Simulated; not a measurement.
**Random alloy of the monoclinic HfO2-TiO2 line, x = 0.1875 (96 atoms): from LDA to hybrid functionals**

What does exact exchange change in random alloy of the monoclinic HfO2-TiO2 line, x = 0.1875 (96 atoms)?

Main program and level: unnamed code; Kohn-Sham DFT, PBE, PAW (set soft_2), plane waves.

This is a report of a sequence of runs, with most program output left out.

## Step 1: The starting structure

The cell holds 96 atoms: 26 Hf, 6 Ti and 64 O. Its edges and angles: a = 10.183 Å, b = 10.282 Å, c = 10.540 Å, α = 90.0°, β = 99.6°, γ = 90.0°. It derives from HfO2 (monoclinic HfO2-TiO2) and TiO2, repeated 2×2×2. Monoclinic HfO2-TiO2: 96 atoms, 6 of 32 Hf sites given to Ti at random, cell and internal coordinates interpolated linearly between the end members (Vegard's rule); not relaxed, displaced by a Gaussian of 0.02 Å. Lattice constants are starting values near those of PBE.

Before any run, some limits are plain. The host structure and its lattice constant were typed by rule, without a check against the phase diagram. Only the Γ point is sampled, in a cell whose shortest periodic width is 10 Å. Spin–orbit coupling is left out, which matters for the levels of the heavy elements.

## Step 2: Plane-wave single point

This run is the reference for what follows, at a cutoff of 420 eV.

The input, input.yaml:

```yaml
crystal:
  lattice:
    - [10.18337, 0.0, 0.0]
    - [0.0, 10.28243, 0.0]
    - [-1.75774, 0.0, 10.39238]
  atoms:
    - { symbol: Hf, position: [0.14076, 0.01866, 0.10298] }
    - { symbol: Hf, position: [0.35938, 0.27153, 0.14157] }
    - { symbol: Ti, position: [0.36578, 0.47867, 0.39661] }
    - { symbol: Hf, position: [0.13658, 0.23299, 0.35004] }
    - { symbol: O, position: [0.03674, 0.16525, 0.17568] }
    - { symbol: O, position: [0.46055, 0.41566, 0.07481] }
    - { symbol: O, position: [0.46272, 0.33513, 0.32438] }
    - { symbol: O, position: [0.03942, 0.08575, 0.42447] }
    - { symbol: O, position: [0.22623, 0.37767, 0.23976] }
    - { symbol: O, position: [0.27384, 0.12848, 0.01102] }
    - { symbol: O, position: [0.27391, 0.12023, 0.25868] }
    - { symbol: O, position: [0.22284, 0.36969, 0.48998] }
    - { symbol: Hf, position: [0.13611, 0.02031, 0.60719] }
    - { symbol: Ti, position: [0.36341, 0.26948, 0.64429] }
    - { symbol: Hf, position: [0.3608, 0.48344, 0.8961] }
    - { symbol: Hf, position: [0.1372, 0.23052, 0.85804] }
    - { symbol: O, position: [0.03734, 0.1672, 0.67408] }
    - { symbol: O, position: [0.46219, 0.41378, 0.57583] }
    - { symbol: O, position: [0.46287, 0.33514, 0.82811] }
    - { symbol: O, position: [0.03912, 0.08456, 0.9252] }
    - { symbol: O, position: [0.22319, 0.38144, 0.74099] }
    - { symbol: O, position: [0.27489, 0.12995, 0.50985] }
    - { symbol: O, position: [0.27845, 0.12396, 0.76421] }
    - { symbol: O, position: [0.22159, 0.36819, 0.98903] }
    - { symbol: Hf, position: [0.13817, 0.52155, 0.10461] }
    - { symbol: Hf, position: [0.35855, 0.76925, 0.14759] }
    - { symbol: Ti, position: [0.36263, 0.98163, 0.39557] }
    - { symbol: Hf, position: [0.13749, 0.73051, 0.35479] }
    - { symbol: O, position: [0.03717, 0.66623, 0.17221] }
    - { symbol: O, position: [0.46412, 0.91624, 0.07867] }
    - { symbol: O, position: [0.46523, 0.83436, 0.32578] }
    - { symbol: O, position: [0.03577, 0.58482, 0.42365] }
    - { symbol: O, position: [0.22362, 0.87908, 0.23881] }
    - { symbol: O, position: [0.27728, 0.62813, 0.01236] }
    - { symbol: O, position: [0.27593, 0.62215, 0.25789] }
    - { symbol: O, position: [0.22452, 0.87244, 0.48816] }
    - { symbol: Hf, position: [0.13677, 0.51991, 0.60136] }
    - { symbol: Hf, position: [0.36258, 0.7715, 0.64435] }
    - { symbol: Hf, position: [0.36293, 0.9776, 0.89593] }
    - { symbol: Ti, position: [0.13471, 0.73233, 0.85479] }
    - { symbol: O, position: [0.03737, 0.66449, 0.67595] }
    - { symbol: O, position: [0.46727, 0.91239, 0.57888] }
    - { symbol: O, position: [0.4658, 0.83466, 0.82419] }
    - { symbol: O, position: [0.03849, 0.58365, 0.92234] }
    - { symbol: O, position: [0.22235, 0.88007, 0.74153] }
    - { symbol: O, position: [0.2739, 0.63001, 0.5078] }
    - { symbol: O, position: [0.27701, 0.62109, 0.75964] }
    - { symbol: O, position: [0.22455, 0.87269, 0.99144] }
    - { symbol: Hf, position: [0.63882, 0.02012, 0.10415] }
    - { symbol: Hf, position: [0.86369, 0.2703, 0.14731] }
    - { symbol: Hf, position: [0.86199, 0.47541, 0.398] }
    - { symbol: Ti, position: [0.64201, 0.23101, 0.35381] }
    - { symbol: O, position: [0.53674, 0.16577, 0.17353] }
    - { symbol: O, position: [0.96047, 0.41499, 0.07458] }
    - { symbol: O, position: [0.96365, 0.33342, 0.32745] }
    - { symbol: O, position: [0.53673, 0.08592, 0.42391] }
    - { symbol: O, position: [0.72859, 0.37531, 0.23876] }
    - { symbol: O, position: [0.77719, 0.13392, 0.00952] }
    - { symbol: O, position: [0.77603, 0.12056, 0.26256] }
    - { symbol: O, position: [0.72383, 0.37232, 0.48938] }
    - { symbol: Ti, position: [0.63542, 0.02046, 0.60497] }
    - { symbol: Hf, position: [0.86458, 0.26964, 0.64481] }
    - { symbol: Hf, position: [0.86345, 0.48062, 0.89654] }
    - { symbol: Hf, position: [0.63773, 0.23241, 0.85471] }
    - { symbol: O, position: [0.54096, 0.16816, 0.67477] }
    - { symbol: O, position: [0.95994, 0.41717, 0.57731] }
    - { symbol: O, position: [0.96446, 0.33603, 0.82573] }
    - { symbol: O, position: [0.53927, 0.08291, 0.92726] }
    - { symbol: O, position: [0.72134, 0.37558, 0.73682] }
    - { symbol: O, position: [0.7744, 0.12682, 0.51376] }
    - { symbol: O, position: [0.77523, 0.11839, 0.76214] }
    - { symbol: O, position: [0.72364, 0.36859, 0.99169] }
    - { symbol: Hf, position: [0.63944, 0.519, 0.10671] }
    - { symbol: Hf, position: [0.86267, 0.773, 0.14697] }
    - { symbol: Hf, position: [0.86491, 0.98036, 0.39365] }
    - { symbol: Hf, position: [0.64249, 0.72909, 0.35362] }
    - { symbol: O, position: [0.53571, 0.6656, 0.17397] }
    - { symbol: O, position: [0.96399, 0.91729, 0.07995] }
    [... 12 atom lines left out ...]
    - { symbol: O, position: [0.96489, 0.837, 0.82796] }
    - { symbol: O, position: [0.53845, 0.58229, 0.92183] }
    - { symbol: O, position: [0.72159, 0.8814, 0.73951] }
    - { symbol: O, position: [0.7781, 0.62748, 0.50916] }
    - { symbol: O, position: [0.77571, 0.62279, 0.76012] }
    - { symbol: O, position: [0.72497, 0.87103, 0.99034] }
kpoints:
  mp_grid: { grid: [1, 1, 1] }
hamiltonian:
  xc: pbe
scf:
  occupations: { method: fixed }
output:
  forces: true
  stress: true
  populations: true
  dos:
    method: { smearing: { sigma: 0.08 } }
    de: 0.1
    projected: { site_lists: { Hf: [Hf], O: [O], Ti: [Ti] } }
  eigenvalues: true
  write_density: true
  write_potential: true
  volumetric_format: npy
```

On the command line:

```sh
> dft run input.yaml --threads 4 --pin off --max-ram 8192MiB --backend cpu --events-out ev --progress --plain --runs-dir out
```

It took 18 s on 4 threads of AMD EPYC 9B45 (Zen 5), shared host; peak memory 2.2 GiB.

Read from the output:

```
free energy                                      : -460230.0300 eV
free energy per atom                             : -4794.0628 eV/atom
SCF cycles                                       : 12
pressure                                         : 4.216 GPa
r.m.s. force component                           : 0.6201 eV/Å
longest force                                    : 2.543 eV/Å
Fermi energy                                     : 13.28 eV
gap (highest filled to lowest empty level) : 2.149 eV
spilling of the projection                       : 0.002611
```

The r.m.s. force component of 0.62 eV/Å and the pressure of 4.2 GPa set the scale for the differences below.

## Step 3: Functional HSE06

HSE06 mixes in a quarter of exact exchange at short range, which counters self-interaction, at a higher cost.

This step: Kohn-Sham DFT, HSE06, PAW (set soft_2), plane waves.

Edit input.yaml of step 2 so:

```diff
@@ -10,3 +10,3 @@
 hamiltonian:
-  xc: pbe
+  xc: hse06
 scf:
@@ -22,4 +22 @@
   eigenvalues: true
-  write_density: true
-  write_potential: true
-  volumetric_format: npy
```

Run time: 5 min. Hardware: 4 threads; peak memory 5.4 GiB; 19 min of CPU time.

The program notes that the exchange threshold is loose for the stress and the SCF threshold is loose for the stress.

Forces differ from the reference by 102 meV/Å r.m.s., 16 % of their size; the pressure by -6.1 GPa and the gap by +1.5 eV. It took 5 min and 29 cycles; the reference's time can't be set against it, since the two runs asked for unlike analyses.

Read from the output:

- free energy: -460229.3968 eV
- free energy per atom: -4794.0562 eV/atom
- SCF cycles: 29
- pressure: -1.922 GPa
- r.m.s. force component: 0.6586 eV/Å
- longest force: 2.79 eV/Å
- Fermi energy: 12.24 eV
- gap (highest filled to lowest empty level): 3.623 eV
- spilling of the projection: 0.002993

Length of the force by element and coordination:

| element | coordination | atoms | mean length of the force (eV/Å) | spread | least | most |
| --- | --- | --- | --- | --- | --- | --- |
| Hf | all | 26 | 0.988 | 0.341 | 0.322 | 1.67 |
| O | all | 64 | 0.997 | 0.594 | 0.0894 | 2.79 |
| O | 3 | 32 | 1.06 | 0.712 | 0.0894 | 2.79 |
| O | 4 | 32 | 0.937 | 0.438 | 0.133 | 1.90 |
| Ti | all | 6 | 1.28 | 0.293 | 0.753 | 1.68 |

Löwdin charges by element and coordination (they lack the spilled electrons, 0.035 e an atom on average):

| element | coordination | atoms | mean charge (e) | spread | least | most |
| --- | --- | --- | --- | --- | --- | --- |
| Hf | all | 26 | 1.55 | 0.0085 | 1.53 | 1.56 |
| O | all | 64 | -0.727 | 0.0249 | -0.769 | -0.683 |
| O | 3 | 32 | -0.704 | 0.0082 | -0.716 | -0.683 |
| O | 4 | 32 | -0.751 | 0.0083 | -0.769 | -0.734 |
| Ti | all | 6 | 1.62 | 0.0048 | 1.62 | 1.63 |

Density of states as counts of states in windows of 1 eV (from the Fermi level), total and the larger projections:

| from (eV) | to (eV) | total | O p | Hf d | Ti d |
| --- | --- | --- | --- | --- | --- |
| -10 | -7 | 0.0 | 0.0 | 0.0 | 0.0 |
| -7 | -6 | 0.5 | 0.4 | 0.1 | 0.0 |
| -6 | -5 | 23.7 | 16.9 | 4.4 | 0.5 |
| -5 | -4 | 83.9 | 61.0 | 15.7 | 3.1 |
| -4 | -3 | 58.9 | 46.0 | 7.3 | 2.2 |
| -3 | -2 | 73.6 | 61.8 | 6.4 | 2.1 |
| -2 | -1 | 83.5 | 73.5 | 5.3 | 2.0 |
| -1 | 0 | 58.6 | 54.7 | 1.7 | 0.8 |
| 0 | 1 | 1.5 | 1.4 | 0.0 | 0.0 |
| 1 | 3 | 0.0 | 0.0 | 0.0 | 0.0 |
| 3 | 4 | 13.6 | 1.2 | 0.4 | 11.7 |
| 4 | 5 | 22.5 | 2.9 | 0.8 | 18.0 |

The curve was stored every 0.10 eV, coarse against its broadening of 0.08 eV, so these counts are rough.

With fixed occupations the program's Fermi level is the highest filled level; weight inside the gap is the broadening of levels at its edges.

Between -26 and -10 eV lie 492 more states.

The stored curve holds about 876 of the 1132 electrons; the rest, give or take the few that broadening carries across the Fermi level, lie in deeper levels below its range.

The levels nearest the highest filled one (over half full), pooled over k-points and spins:

| level less the highest filled one (eV) | occupation |
| --- | --- |
| -0.470 | 2 |
| -0.459 | 2 |
| -0.436 | 2 |
| -0.213 | 2 |
| -0.170 | 2 |
| 0 | 2 |
| 3.62 | 0 |
| 3.73 | 0 |
| 3.80 | 0 |
| 3.86 | 0 |
| 3.90 | 0 |
| 3.92 | 0 |

## Step 4: Functional r2SCAN (500 eV)

The meta-GGA r2SCAN uses the kinetic energy density as well as the density and its gradient. Besides, the cutoff goes from 420 to 500 eV.

This step: Kohn-Sham DFT, r2SCAN, PAW (set soft_2), plane waves.

Edit input.yaml of step 3 so:

```diff
@@ -10,3 +10,3 @@
 hamiltonian:
-  xc: hse06
+  xc: r2scan
 scf:
```

Run time: 25 s. Hardware: 4 threads; peak memory 3.8 GiB.

Forces differ from the reference by 38 meV/Å r.m.s., 6.1 % of their size; the pressure by -5.6 GPa and the gap by +0.31 eV. It took 25 s and 12 cycles; the reference's time can't be set against it, since the two runs asked for unlike analyses.

## Step 5: Functional LDA

LDA has no gradient correction and tends to overbind.

This step: Kohn-Sham DFT, LDA, PAW (set soft_2), plane waves.

Edit input.yaml of step 4 so:

```diff
@@ -10,3 +10,3 @@
 hamiltonian:
-  xc: r2scan
+  xc: lda
 scf:
```

It took 13 s on 4 threads; peak memory 2.1 GiB; 48 s of CPU time.

Forces differ from the reference by 90 meV/Å r.m.s., 15 % of their size; the pressure by -14 GPa and the gap by -0.066 eV.

## Step 6: Functional PBEsol

PBEsol restores the gradient expansion of exchange for slowly varying densities and usually gives shorter bonds in solids than PBE.

This step: Kohn-Sham DFT, PBEsol, PAW (set soft_2), plane waves.

Edit input.yaml of step 5 so:

```diff
@@ -10,3 +10,3 @@
 hamiltonian:
-  xc: lda
+  xc: pbesol
 scf:
```

Elapsed: 14 s, on 4 threads; peak memory 2.2 GiB; 51 s of CPU time.

Forces differ from the reference by 48 meV/Å r.m.s., 7.7 % of their size; the pressure by -7.4 GPa and the gap by -0.018 eV.

## Step 7: Another try, on a changed input

The input is spoilt on purpose; the run shows how that looks.

This step: Kohn-Sham DFT, PBE, PAW (set soft_2), plane waves.

input.yaml, the sections that differ from step 6:

```yaml
hamiltonian:
  xc: pbe
scf:
  occupations: { method: fixed }
  max_iter: 75
output:
  forces: true
basis:
  ecutwfc: "120 eV"
# crystal, kpoints: as in step 6
```

Wall time 3.3 s (4 threads); peak memory 0.74 GiB; 11 s of CPU time.

The program notes that the cutoff lies under the one recommended for these potentials.

The SCF closed, but on a changed input, so its numbers are not taken as the system's.

The fault in the input: a cutoff far too low (basis.ecutwfc = "120 eV"). The fix is to take out basis.ecutwfc.

Against the plane-wave single point:

```
r.m.s. difference of force components : 3991 meV/Å
longest difference of force vectors   : 17860 meV/Å
force difference over r.m.s. force    : 643.6 %
```

## Step 8: Cost against change

Each row is set against the plane-wave reference (Kohn-Sham DFT, PBE, PAW (set soft_2), plane waves; r.m.s. force component 0.620 eV/Å). Times are for 4 threads of AMD EPYC 9B45 (Zen 5), shared host. The reference's time includes grids, which some other runs skip.

| run | Δ force, r.m.s. (meV/Å) | share of r.m.s. force (%) | Δ pressure (GPa) | Δ gap (eV) | cycles | time | host memory (GiB) |
| --- | --- | --- | --- | --- | --- | --- | --- |
| reference | - | - | - | - | 12 | 18 s | 2.2 |
| functional HSE06 | 102 | 16.4 | -6.14 | 1.47 | 29 | 5 min | 5.4 |
| functional r2SCAN (500 eV) | 37.7 | 6.08 | -5.57 | 0.307 | 12 | 25 s | 3.8 |
| functional LDA | 90.4 | 14.6 | -13.6 | -0.0661 | 13 | 13 s | 2.1 |
| functional PBEsol | 48.0 | 7.74 | -7.41 | -0.0177 | 13 | 14 s | 2.2 |

## Step 9: What the reference run shows

The comparisons rest on this run, so its electronic structure is set out here.

Neighbours are counted within 2.82 Å (O-Hf), 2.64 Å (O-Ti).

Length of the force by element and coordination:

| element | coordination | atoms | mean length of the force (eV/Å) | spread | least | most |
| --- | --- | --- | --- | --- | --- | --- |
| Hf | all | 26 | 1.00 | 0.369 | 0.387 | 1.77 |
| O | all | 64 | 0.938 | 0.523 | 0.134 | 2.54 |
| O | 3 | 32 | 1.02 | 0.616 | 0.174 | 2.54 |
| O | 4 | 32 | 0.859 | 0.394 | 0.134 | 1.73 |
| Ti | all | 6 | 1.06 | 0.277 | 0.548 | 1.45 |

Löwdin charges by element and coordination (they lack the spilled electrons, 0.031 e an atom on average):

| element | coordination | atoms | mean charge (e) | spread | least | most |
| --- | --- | --- | --- | --- | --- | --- |
| Hf | all | 26 | 1.41 | 0.0075 | 1.39 | 1.42 |
| O | all | 64 | -0.660 | 0.0255 | -0.697 | -0.618 |
| O | 3 | 32 | -0.635 | 0.0083 | -0.648 | -0.618 |
| O | 4 | 32 | -0.684 | 0.0064 | -0.697 | -0.671 |
| Ti | all | 6 | 1.43 | 0.0042 | 1.42 | 1.43 |

States in the cell by windows of 1 eV, zero at the Fermi level; the larger projections on atomic orbitals stand beside the total:

| from (eV) | to (eV) | total | O p | Hf d | Hf f | Ti d |
| --- | --- | --- | --- | --- | --- | --- |
| -10 | -9 | 61.3 | 0.2 | 0.0 | 60.8 | 0.0 |
| -9 | -6 | 0.0 | 0.0 | 0.0 | 0.0 | 0.0 |
| -6 | -5 | 11.9 | 8.2 | 2.3 | 0.0 | 0.2 |
| -5 | -4 | 74.8 | 52.9 | 15.5 | 0.2 | 2.5 |
| -4 | -3 | 66.6 | 49.6 | 10.2 | 0.3 | 3.0 |
| -3 | -2 | 81.4 | 67.0 | 7.9 | 0.4 | 2.7 |
| -2 | -1 | 89.3 | 77.5 | 6.3 | 0.4 | 2.6 |
| -1 | 0 | 59.6 | 55.4 | 1.9 | 0.2 | 1.0 |
| 0 | 1 | 0.4 | 0.4 | 0.0 | 0.0 | 0.0 |
| 1 | 2 | 0.1 | 0.0 | 0.0 | 0.0 | 0.1 |
| 2 | 3 | 27.0 | 3.5 | 0.8 | 0.0 | 22.1 |
| 3 | 4 | 21.2 | 3.4 | 1.4 | 0.0 | 14.9 |
| 4 | 5 | 25.6 | 4.1 | 12.7 | 0.0 | 7.2 |

The curve was stored every 0.100 eV, coarse against its broadening of 0.08 eV, so these counts are rough.

With fixed occupations the program's Fermi level is the highest filled level; weight inside the gap is the broadening of levels at its edges.

Between -26 and -10 eV lie 431 more states.

The stored curve holds about 876 of the 1132 electrons; the rest, give or take the few that broadening carries across the Fermi level, lie in deeper levels below its range.

The levels nearest the highest filled one (over half full), pooled over k-points and spins:

| level less the highest filled one (eV) | occupation |
| --- | --- |
| -0.436 | 2 |
| -0.416 | 2 |
| -0.395 | 2 |
| -0.198 | 2 |
| -0.143 | 2 |
| 0 | 2 |
| 2.15 | 0 |
| 2.23 | 0 |
| 2.28 | 0 |
| 2.36 | 0 |
| 2.38 | 0 |
| 2.41 | 0 |

Valence density in the bc plane at fractional x = 0.135, with atoms of Hf and Ti within 0.2 Å of it. It is the smooth field of the valence electrons, not physical close to the nuclei.

Values in e/Å³, 13 rows by 16 columns, each cell a mean:
```
 0  0  0  1  1  0  0  0  0  0  0  0  0  0  0  0
 0  0  2 19 12  1  0  0  0  0  1  7  5  0  0  0
 0  0  1  7  5  0  0  0  0  0  0  3  2  0  0  0
 0  0  0  0  0  0  0  0  0  0  0  0  0  0  0  0
16  4  0  0  0  0  0  4 14  4  0  0  0  0  0  4
15  4  0  0  0  0  0  5 17  4  0  0  0  0  0  4
 0  0  0  0  0  0  0  0  1  0  0  0  0  0  0  0
 0  0  1  6  4  0  0  0  0  0  1  7  5  0  0  0
 0  0  2 19 14  1  0  0  0  0  2 19 12  1  0  0
 0  0  0  2  1  0  0  0  0  0  0  1  1  0  0  0
 3  1  0  0  0  0  0  1  4  1  0  0  0  0  0  1
24  6  0  0  0  0  0  6 24  7  0  0  0  0  0  7
 5  1  0  0  0  0  0  1  4  1  0  0  0  0  0  1
```
Columns run along b (10.3 Å), rows up along c (10.5 Å). Atoms in or near the plane, at fractional coordinates: Hf at (0.02, 0.10), Hf at (0.23, 0.35), Hf at (0.02, 0.61), Hf at (0.23, 0.86), Hf at (0.52, 0.10), Hf at (0.73, 0.35), Hf at (0.52, 0.60), Ti at (0.73, 0.85).

(Continued in part 2 of 2.)

[Logs are printed without paths, hosts, clocks, repeated set-up lines and the standing remarks that a program may print on its own settings, such as how far it seeks lower states.]

[Hosts, paths, dates, database ids (printed as entryN), source tags and the programs' standing remarks are cut or masked in the printed files.]
